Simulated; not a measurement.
# SiC/Be2C/TiB2: a contact from a semiconductor to a metal

Aim: where the metal's Fermi level sits in the semiconductor's gap in SiC/Be2C/TiB2, and what the stack passes. The semiconductor is SiC zinc blende(111), undoped, with its far face capped by hydrogen, and the metal is TiB2 AlB2(0001), with Be2C fluorite(111) between them (whole trilayers). After relaxation the nearest pair at the metal is Ti–Be at 2.44 Å, at a slant. The common net has a side of 3.062 Å, which strains the semiconductor by -1.1 %, the layer between by +0.0 % and the metal by +1.1 %, against typed lattice constants near PBE's. The first steps treat the bulk crystals alone.

Program: an electronic-structure code. Level of theory: PBE DFT, plane waves, PAW files, in the first sound run; inputs show where later runs differ. Results are calculated unless marked as measured.

Report form: the programs' logs are mostly left out.

## 1. The starting structure

Symmetry: R3m, No. 160, trigonal system. The conventional cell has a = 3.062 Å, b = 3.062 Å, c = 7.647 Å, α = 90.00°, β = 90.00°, γ = 120.00°. Nearest to Si lie 4 C at 1.88 to 1.91 Å. Nearest to C lie 4 Si at 1.88 to 1.91 Å. Farther neighbours are not listed.

As a file:

```cif
data_structure
_symmetry_space_group_name_H-M 'P 1'
_symmetry_Int_Tables_number 1
_cell_length_a 3.0620
_cell_length_b 3.0620
_cell_length_c 7.6466
_cell_angle_alpha 90.000
_cell_angle_beta 90.000
_cell_angle_gamma 120.000
_cell_volume 62.09
loop_
_atom_site_label
_atom_site_type_symbol
_atom_site_fract_x
_atom_site_fract_y
_atom_site_fract_z
_atom_site_occupancy
Si1 Si 0.00000 0.00000 0.00000 1
C2 C 0.00000 0.00000 0.25000 1
Si3 Si 0.33333 0.66667 0.33333 1
C4 C 0.33333 0.66667 0.58333 1
Si5 Si 0.66667 0.33333 0.66667 1
C6 C 0.66667 0.33333 0.91667 1
```

## 2. The strained electrode, 6 atoms, electrode SiC zinc blende(111)

The electrode is held to the junction's net and relaxed along the normal; its spacing is used for the ideal lead layers.

Contents of input.yaml:

```yaml
crystal:
  lattice:
    - [3.062, 0.0, 0.0]
    - [-1.531, 2.6517697864, 0.0]
    - [0.0, 0.0, 7.6466139985]
  atoms:
    - { symbol: Si, position: [0.0, 0.0, 0.0] }
    - { symbol: C, position: [0.0, 0.0, 0.25] }
    - { symbol: Si, position: [0.3333333333, 0.6666666667, 0.3333333333] }
    - { symbol: C, position: [0.3333333333, 0.6666666667, 0.5833333333] }
    - { symbol: Si, position: [0.6666666667, 0.3333333333, 0.6666666667] }
    - { symbol: C, position: [0.6666666667, 0.3333333333, 0.9166666667] }
kpoints:
  mp_grid: { grid: [12, 12, 4] }
scf:
  occupations: { method: fermi_dirac, width: 0.1 }
  max_iter: 150
hamiltonian:
  xc: pbe
relax:
  f_tol: 0.01
  max_steps: 40
  cell: { fix: [a, b, angles] }
```

On the command line:

```
> dft run input.yaml --threads 4 --pin off --max-ram 16384MiB --backend cpu --events-out ev --progress --plain --runs-dir out
```

Wall time 9.1 s (4 threads of Arm Neoverse V2, shared host); peak memory 0.42 GiB; 34 s of CPU time.

The steps of the relaxation:

```tsv
step	energy less that of the first step (eV)	largest force component (eV/Å)	pressure (GPa)	volume (Å³)
1	0.0000	0.1678	3.34	62.09
2	-0.0042	0.1376	4.16	61.86
3	-0.0062	0.0396	4.64	61.72
4	-0.0064	0.0034	4.57	61.73
5	-0.0063	0.0000	4.54	61.74
6*	-0.0058	0.0000	4.52	61.74
```

Relaxation steps marked * repeat the geometry before them on a plane-wave basis chosen anew for their cell, so energy and pressure can jump there.

The run keeps the 18 symmetry operations that it works with, so distortions that break them were not tested.

```tsv
conventional cell, symmetrised	before	after	change
a (Å)	3.062	3.062	+0.0 %
b (Å)	3.062	3.062	+0.0 %
c (Å)	7.647	7.604	-0.6 %
volume (Å³/atom)	10.35	10.29	-0.6 %
```

Final coordinates:

```xyz
6
Lattice="3.0620 0.0000 0.0000 -1.5310 2.6518 0.0000 0.0000 0.0000 7.6038" Properties=species:S:1:pos:R:3 pbc="T T T"
Si    0.0000    0.0000    0.0034
C     0.0000    0.0000    1.8975
Si    0.0000    1.7678    2.5380
C     0.0000    1.7678    4.4322
Si    1.5310    0.8839    5.0726
C     1.5310    0.8839    6.9668
```

This step gave:

| Property | Result |
| --- | --- |
| free energy | -2661.4513 eV |
| Fermi energy | 10.32 eV |
| pressure | 4.521 GPa |

The relaxation ends with a largest force component of 2.7e-5 eV/Å.

## 3. The strained electrode, 3 atoms, electrode TiB2 AlB2(0001)

System of this step: TiB2. It takes space group P6/mmm (No. 191, hexagonal). Conventional cell: a = 3.062 Å, b = 3.062 Å, c = 3.206 Å, α = 90.00°, β = 90.00°, γ = 120.00°. Nearest to Ti lie 12 B at 2.39 Å. B has 3 B at 1.77 Å and 6 Ti at 2.39 Å nearest. Farther neighbours are not listed.

input.yaml, the sections that differ from step 2:

```yaml
crystal:
  lattice:
    - [3.062, 0.0, 0.0]
    - [-1.531, 2.6517697864, 0.0]
    - [0.0, 0.0, 3.2061214521]
  atoms:
    - { symbol: Ti, position: [0.0, 0.0, 0.0] }
    - { symbol: B, position: [0.3333333333, 0.6666666667, 0.5] }
    - { symbol: B, position: [0.6666666667, 0.3333333333, 0.5] }
kpoints:
  mp_grid: { grid: [12, 12, 10] }
# scf, hamiltonian, relax: as in step 2
```

Run time: 1.7 s. Hardware: 4 threads; peak memory 0.35 GiB.

Relaxation path:

```tsv
step	energy less that of the first step (eV)	largest force component (eV/Å)	pressure (GPa)	volume (Å³)
1	0.0000	0.0000	-3.97	26.03
2	0.0000	0.0000	-4.24	26.07
3*	-0.0001	0.0000	-4.24	26.07
```

Relaxation steps marked * repeat the geometry before them on a plane-wave basis chosen anew for their cell, so energy and pressure can jump there.

The run keeps the 24 symmetry operations that it works with, so distortions that break them were not tested.

```tsv
conventional cell, symmetrised	before	after	change
a (Å)	3.062	3.062	+0.0 %
b (Å)	3.062	3.062	+0.0 %
c (Å)	3.206	3.210	+0.1 %
volume (Å³/atom)	8.68	8.69	+0.1 %
```

Final coordinates:

```xyz
3
Lattice="3.0620 0.0000 0.0000 -1.5310 2.6518 0.0000 0.0000 0.0000 3.2103" Properties=species:S:1:pos:R:3 pbc="T T T"
Ti    0.0000    0.0000    0.0000
B     0.0000    1.7678    1.6051
B     1.5310    0.8839    1.6051
```

Numbers from this step:

```yaml
free_energy: -2814.6904 eV
fermi_energy: 14.92 eV
pressure: -4.236 GPa
```

The cell grew by 0.1 % in volume.

## 4. Relaxation

System of this step: SiC/Be2C/TiB2. The cell holds 23 atoms: 6 C, 3 Si, 6 Be, 3 Ti, 4 B and 1 H. Its edges and angles: a = 3.062 Å, b = 3.062 Å, c = 37.487 Å, α = 90.0°, β = 90.0°, γ = 120.0°. Vacuum lies along c.

The bonds at the contact set its dipole, and with it the barrier heights, so the interface is relaxed first in a short slab. The dipole correction removes the field between the unlike outer faces.

Contents of input.yaml:

```yaml
crystal:
  lattice:
    - [3.062, 0.0, 0.0]
    - [-1.531, 2.6517697864, 0.0]
    - [0.0, 0.0, 37.4868972713]
  atoms:
    - { symbol: C, position: [0.0, 0.0, 0.2134078994] }
    - { symbol: Si, position: [0.33333333, 0.66666667, 0.2304063143] }
    - { symbol: C, position: [0.33333333, 0.66666667, 0.281401559] }
    - { symbol: Si, position: [0.66666667, 0.33333333, 0.2983999739] }
    - { symbol: C, position: [0.66666667, 0.33333333, 0.3493952186] }
    - { symbol: Si, position: [0.0, 0.0, 0.3663936335] }
    - { symbol: Be, position: [0.33333333, 0.66666667, 0.3976070315] }
    - { symbol: C, position: [0.66666667, 0.33333333, 0.4142781668] }
    - { symbol: Be, position: [0.0, 0.0, 0.4309493022] }
    - { symbol: Be, position: [0.66666667, 0.33333333, 0.464291573] }
    - { symbol: C, position: [0.0, 0.0, 0.4809627084] }
    - { symbol: Be, position: [0.33333333, 0.66666667, 0.4976338438] }
    - { symbol: Be, position: [0.0, 0.0, 0.5309761146] }
    - { symbol: C, position: [0.33333333, 0.66666667, 0.54764725] }
    - { symbol: Be, position: [0.66666667, 0.33333333, 0.5643183854] }
    - { symbol: Ti, position: [0.0, 0.0, 0.6155391896] }
    - { symbol: B, position: [0.33333333, 0.66666667, 0.6583024174] }
    - { symbol: B, position: [0.66666667, 0.33333333, 0.6583024174] }
    - { symbol: Ti, position: [0.0, 0.0, 0.7010656451] }
    - { symbol: B, position: [0.33333333, 0.66666667, 0.7438288729] }
    - { symbol: B, position: [0.66666667, 0.33333333, 0.7438288729] }
    - { symbol: Ti, position: [0.0, 0.0, 0.7865921006] }
    - { symbol: H, position: [0.0, 0.0, 0.1840643132] }
kpoints:
  mp_grid: { grid: [8, 8, 1] }
scf:
  occupations: { method: fermi_dirac, width: 0.1 }
  max_iter: 150
hamiltonian:
  xc: pbe
efield:
  axis: 3
  dipole_correction: true
relax:
  f_tol: 0.04
  max_steps: 60
output:
  forces: true
```

Elapsed: 44 s, on 4 threads; peak memory 0.9 GiB; 2.8 min of CPU time.

The steps of the relaxation:

```tsv
step	energy less that of the first step (eV)	largest force component (eV/Å)
1	0.0000	4.4150
2	-1.9384	3.3586
3	-3.0075	1.4868
4	-3.4180	0.7613
5	-3.5465	0.2656
6	-3.5691	0.2131
7	-3.5770	0.0839
8	-3.5771	0.0935
9	-3.5782	0.0332
```

The run keeps the 6 symmetry operations that it works with, so distortions that break them were not tested.

The atoms that moved most (Å):

```tsv
atom	dx	dy	dz	length
Si6	0.000	0.000	-0.688	0.688
C5	0.000	0.000	-0.687	0.687
C3	0.000	0.000	-0.674	0.674
Si4	0.000	0.000	-0.673	0.673
C14	0.000	0.000	0.667	0.667
Si2	0.000	0.000	-0.656	0.656
H23	0.000	0.000	-0.629	0.629
C1	0.000	0.000	-0.624	0.624
```

This step gave:

```yaml
free_energy: -12114.2958 eV
fermi_energy: 6.179 eV
```

The largest force component on a free atom ends at 0.033 eV/Å. At one or more of this run's solves the program warned of density in the dipole ramp over its bound, where dipole, forces and levels can be off.

## 5. T(E) from the semiconductor into the metal, atomic planes in the barrier 6, gap between the electrodes 7.58 Å

This step: PBE DFT, plane waves, PAW files; ballistic transmission by layer matching between semi-infinite leads.

System of this step: SiC/Be2C/TiB2. The cell holds 39 atoms: 9 C, 7 Si, 4 Be, 6 Ti, 12 B and 1 H. Cell: a = 3.062 Å, b = 3.062 Å, c = 56.149 Å, α = 90.0°, β = 90.0°, γ = 120.0°. Regions: left electrode, 14 atoms (7 C and 7 Si); barrier, 6 atoms (4 Be and 2 C); right electrode, 18 atoms (6 Ti and 12 B). Vacuum lies along c.

The semiconductor is one lead and the metal the other. The lead's open channels mark its band edges against the Fermi level.

Contents of input.yaml:

```yaml
crystal:
  lattice:
    - [3.062, 0.0, 0.0]
    - [-1.531, 2.6517697864, 0.0]
    - [0.0, 0.0, 56.1485570678]
  atoms:
    - { symbol: C, position: [0.66666667, 0.33333333, 0.1442601631] }
    - { symbol: Si, position: [0.0, 0.0, 0.155667041] }
    - { symbol: C, position: [0.0, 0.0, 0.1894012715] }
    - { symbol: Si, position: [0.33333333, 0.66666667, 0.2008081494] }
    - { symbol: C, position: [0.33333333, 0.66666667, 0.2345423799] }
    - { symbol: Si, position: [0.66666667, 0.33333333, 0.2459492578] }
    - { symbol: C, position: [0.66666667, 0.33333333, 0.2796834883] }
    - { symbol: Si, position: [0.0, 0.0, 0.2910903663] }
[... 27 atom lines left out ...]
    - { symbol: Ti, position: [0.66666667, 0.33333333, 0.8467434705] }
    - { symbol: B, position: [0.0, 0.0, 0.8753307233] }
    - { symbol: B, position: [0.33333333, 0.66666667, 0.8753307233] }
    - { symbol: H, position: [0.66666667, 0.33333333, 0.1246692767] }
kpoints:
  mp_grid: { grid: [12, 12, 1] }
scf:
  occupations: { method: fermi_dirac, width: 0.1 }
  max_iter: 150
hamiltonian:
  xc: pbe
efield:
  axis: 3
  dipole_correction: true
output:
  transmission:
    kmesh: [18, 18]
    e_range: [-2.5, 2.5]
    de: 0.05
    leads: [[5, 7], [29, 32]]
  dos: { projected: true, e_range: [-6, 5], de: 0.05 }
  write_potential: true
  write_density: true
  volumetric_format: npy
  elf: true
```

Run time: 2.3 min. Hardware: 4 threads; peak memory 2.3 GiB; 9 min of CPU time.

Numbers from this step:

```
free energy                                         : -23983.0656 eV
Fermi energy                                        : 8.128 eV
level to which the leads are filled                 : 0 eV from the Fermi level
transmission at the Fermi level (a spin, zone mean) : 0
channels of the lower lead                          : 0
channels of the upper lead                          : 0.1944
potential step in the lower lead                    : 3.4 meV
potential step in the upper lead                    : 127.2 meV
```

One spin. The transmission, zone mean by energy, zero at the Fermi level:

```tsv
energy (eV)	transmission, zone mean
-2.50	0.0548
-2.35	0.0251
-2.15	0.00700
-2.00	0.00228
-1.80	0.0299
-1.75	0.0706
-1.65	0.0669
-1.45	0.0407
-1.30	0.0318
-1.10	0.0105
-0.95	0.00170
-0.80	0
-0.60	0
-0.45	0
-0.25	0
-0.10	0
0.00	0
0.10	0
0.25	0
0.45	0
0.60	0
0.80	0
0.95	0
1.10	1.0e-4
1.30	0.0116
1.45	0.0212
1.65	0.0812
1.80	0.119
2.00	0.0508
2.15	0.0730
2.30	0.100
2.35	0.0899
2.45	0.112
2.50	0.0817
```

One spin. Table of open channels, zone mean by energy, zero at the Fermi level:

```tsv
energy (eV)	lower lead	upper lead
-2.50	1.54	0.827
-2.35	1.43	0.716
-2.25	1.32	0.735
-2.10	1.26	0.651
-1.95	1.07	0.670
-1.80	0.917	0.744
-1.70	0.769	0.781
-1.55	0.639	0.880
-1.40	0.472	0.843
-1.30	0.417	0.843
-1.15	0.269	0.806
-1.00	0.157	0.657
-0.90	0.0617	0.639
-0.75	0	0.602
-0.60	0	0.620
-0.45	0	0.336
-0.35	0	0.262
-0.20	0	0.231
-0.05	0	0.213
0.00	0	0.194
0.05	0	0.231
0.20	0	0.472
0.35	0	0.639
0.45	0	0.731
0.60	0.00926	0.867
0.75	0.0648	0.941
0.90	0.0648	0.997
1.00	0.102	1.03
1.15	0.139	1.18
1.30	0.176	1.31
1.40	0.176	1.34
1.55	0.213	1.52
1.70	0.306	1.5
1.80	0.306	1.67
1.95	0.343	1.70
2.10	0.398	2.03
2.25	0.472	1.92
2.35	0.509	1.79
2.50	0.602	1.68
```

Projected DOS an atom over height of the atomic layer and energy from the Fermi level. Layers: H C Si C Si C Si C Si C Si C Si C Si Be BeC Be BeC Ti B2 Ti B2 Ti B2 Ti B2 Ti B2 Ti B2; projections on atoms miss part of the total, and the computed bands can run out at the top of the range; a column is the mean of 2 neighbouring layers, the last of those left over.

Ten even steps from '0' (0.00 states/eV) to '9' (1.57 states/eV), each cell a mean:
```
1111111001222221
1121111002233320
0111111002333330
1110011103545591
0000000005999981
0000001107677751
0000000007555530
0000000005333320
0000000004222110
0000000104111111
0000001301111124
0000000101111112
1111110002222223
1222211002222222
2333332002222233
2332333122334432
2433333112343332
1333333111222222
2333322112222221
2222222112222211
2122222113111111
2122222111111111
```
Columns: height of the atomic layer (Å) from 7.55 to 49.1 (not evenly spaced); rows upwards: energy from the Fermi level (eV) from -6 to 5.

Electrostatic potential energy in the ca plane at fractional y = 0.333, with atoms of C and Si and Be and Ti and H within 0.2 Å of it. With pseudopotentials it is smooth inside the atoms' cores, unlike the true potential.

Values in eV, 5 rows by 16 columns, each cell a mean:
```
 10   9   8   4 -23   1 -10   8  11  -1  -4  -5   0   3 -19  -3
 11  11   9  -3 -46 -13 -43   7  11 -20 -25 -25 -12  -2 -30 -12
 10   9   8   4 -24   0 -11   8  11  -2  -4  -6  -1   3 -20  -4
  8   2   3   8   5   9   4   3   9   5   5   7   4   5   4   5
  8   2   4   8   6   9   4   2   9   5   5   7   3   5   5   5
```
Columns run along c (16.0 Å, from fractional 0.30 to 0.59 of the cell; values clipped at the 3rd and 97th percentile), rows up along a (3.1 Å). Atoms in or near the plane, at fractional coordinates: Si at (0.38, 0.67), C at (0.42, 0.67), C at (0.48, 0.67), Be at (0.51, 0.67), Ti at (0.56, 0.67).

ELF in the ca plane at fractional y = 0.333, with atoms of C and Si and Be and Ti and H within 0.2 Å of it. It is the smooth field of the valence electrons, not physical close to the nuclei.

Values, 5 rows by 16 columns, each cell a mean:
```
0.71 0.69 0.18 0.54 0.74 0.55 0.34 0.36 0.32 0.36 0.36 0.29 0.42 0.31 0.27 0.47
0.49 0.51 0.08 0.55 0.34 0.60 0.05 0.16 0.39 0.38 0.15 0.36 0.37 0.15 0.28 0.35
0.70 0.68 0.18 0.54 0.73 0.54 0.32 0.35 0.33 0.36 0.35 0.30 0.42 0.31 0.27 0.46
0.40 0.53 0.47 0.37 0.56 0.30 0.63 0.68 0.27 0.33 0.75 0.46 0.24 0.71 0.58 0.21
0.39 0.52 0.48 0.36 0.55 0.29 0.63 0.69 0.27 0.34 0.76 0.47 0.24 0.72 0.59 0.20
```
Columns run along c (16.0 Å, from fractional 0.40 to 0.69 of the cell), rows up along a (3.1 Å). Atoms in or near the plane, at fractional coordinates: C at (0.42, 0.67), C at (0.48, 0.67), Be at (0.51, 0.67), Ti at (0.56, 0.67), Ti at (0.62, 0.67), Ti at (0.68, 0.67).

Valence density in the ca plane at fractional y = 0.333, with atoms of C and Si and Be and Ti and H within 0.2 Å of it. It is the smooth field of the valence electrons, not physical close to the nuclei.

Ten steps, logarithmic in the rise over the least value, from '0' (0.07 × 1e0 e/Å³) to '9' (9.81 × 1e0 e/Å³), each cell a mean:
```
34443210123444322233222465422223565322223565
55653100024565432122113799732224898621125898
56654100024665431012114899831125999731126999
45653100024555432122113788632224798522225898
34443210123443322233222355323323454323323454
12332211112332211233322122233432222234432222
01222211112222111234332112234433212234432212
12332211112332211233322222233332222233332222
```
Columns run along c (16.0 Å, from fractional 0.40 to 0.69 of the cell), rows up along a (3.1 Å). Atoms in or near the plane, at fractional coordinates: C at (0.42, 0.67), C at (0.48, 0.67), Be at (0.51, 0.67), Ti at (0.56, 0.67), Ti at (0.62, 0.67), Ti at (0.68, 0.67).

The semiconductor's channels close between -0.85 and +0.55 eV. In the worse lead the potential repeats within 127 meV, which the program flags as too much for a lead, so the metal lead, which has this step, is on the short side. At one or more of this run's solves the program warned of density in the dipole ramp over its bound, where dipole, forces and levels can be off.

(Part 1 of 2 ends here.)

[Logs are printed without paths, hosts, clocks, repeated set-up lines and the standing remarks that a program may print on its own settings, such as how far it seeks lower states.]

[Hosts, paths, dates, database ids (printed as entryN), source tags and the programs' standing remarks are cut or masked in the printed files.]
